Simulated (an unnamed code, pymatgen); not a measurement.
**An unknown phase: cell and symmetry from its lines**

The list is the powder pattern of one crystalline phase, taken with Cu Kα1 X-rays, λ = 1.54056 Å. Its formula is ZnHI.

Simulated with pymatgen: kinematic powder X-ray diffraction, neutral independent atoms without anomalous dispersion, Lorentz-polarisation factor of an unpolarised beam without monochromator; isotropic B of 0.91 Å² (I), 1.33 Å² (Zn) and 2.74 Å² (H). Listed are lines of intensity 1 or more between 0° and 85°, the first 20.

| 2θ (°) | d (Å) | I |
| --- | --- | --- |
| 9.020 | 9.7960 | 32.9 |
| 18.096 | 4.8980 | 45.9 |
| 26.467 | 3.3648 | 59.1 |
| 27.289 | 3.2653 | 5.8 |
| 30.897 | 2.8917 | 78.0 |
| 35.402 | 2.5334 | 74.9 |
| 36.607 | 2.4527 | 3.5 |
| 37.225 | 2.4134 | 100.0 |
| 40.036 | 2.2502 | 23.8 |
| 44.790 | 2.0218 | 4.2 |
| 45.266 | 2.0016 | 4.9 |
| 46.302 | 1.9592 | 13.2 |
| 50.934 | 1.7914 | 24.4 |
| 51.840 | 1.7622 | 1.2 |
| 51.884 | 1.7608 | 1.3 |
| 53.244 | 1.7190 | 4.4 |
| 54.496 | 1.6824 | 8.7 |
| 56.301 | 1.6327 | 2.4 |
| 58.304 | 1.5813 | 11.5 |
| 58.740 | 1.5706 | 2.3 |

Q: What are the crystal system, the lattice parameters and the possible space groups?

A cell with tetragonal axes accounts for every line: 1/d² = (h² + k²)/a² + l²/c². Least squares over the listed lines gives 1/a² = 0.077903 and 1/c² = 0.010421 Å⁻².

```
2θ (°)  1/d² obs  hkl  1/d² calc
 9.020   0.01042  001    0.01042
18.096   0.04168  002    0.04168
26.467   0.08832  101    0.08832
27.289   0.09379  003    0.09379
30.897   0.11959  102    0.11959
35.402   0.15581  110    0.15581
36.607   0.16623  111    0.16623
37.225   0.17169  103    0.17169
40.036   0.19749  112    0.19749
44.790   0.24464  104    0.24463
45.266   0.24959  113    0.24959
46.302   0.26051  005    0.26052
50.934   0.31162  200    0.31161
51.840   0.32203  201    0.32203
51.884   0.32254  114    0.32254
53.244   0.33842  105    0.33842
54.496   0.35329  202    0.35330
56.301   0.37514  006    0.37515
58.304   0.39993  211    0.39994
58.740   0.40540  203    0.40540
```

Cell: a = 3.5828 Å, c = 9.7961 Å; volume 125.7 Å³.

In the true structure no condition holds for general hkl: the lattice is primitive. Further conditions: hk0: h+k=2n (conditions on zones mark glide planes, those on rows screw axes). Absences alone leave P4/n and P4/nmm; intensities must choose among them.

In the model, 2 formula units of ZnHI fill the cell, 21.0 Å³ a site, density 5.11 g/cm³.

The pattern was computed from this structure, ZnHI, P4/nmm (no. 129, origin choice 1):

| site | atom | x | y | z |
| --- | --- | --- | --- | --- |
| 2c | I | 1/2 | 0 | 0.2819 |
| 2c | Zn | 1/2 | 0 | 0.9020 |
| 2a | H | 1/2 | 1/2 | 0 |

The structure is made up (other elements in a known structure type) and was relaxed with DFT (PBE) in that symmetry; it need not be stable.

Run times and hardware (ZnHI), all on 4 threads of Arm Neoverse V2, shared host:

| program | run | level | atoms | k-mesh | cutoff | wall time |
| --- | --- | --- | --- | --- | --- | --- |
| pymatgen | X-ray powder pattern | – | – | – | – | 1.2 s |
| unnamed code | cell relaxation | PBE | 6 | 7×7×3 | 420 eV | 18 s |

[Logs are printed without paths, hosts, clocks, repeated set-up lines and the standing remarks that a program may print on its own settings, such as how far it seeks lower states.]

[A formula made up here can match a known compound.]
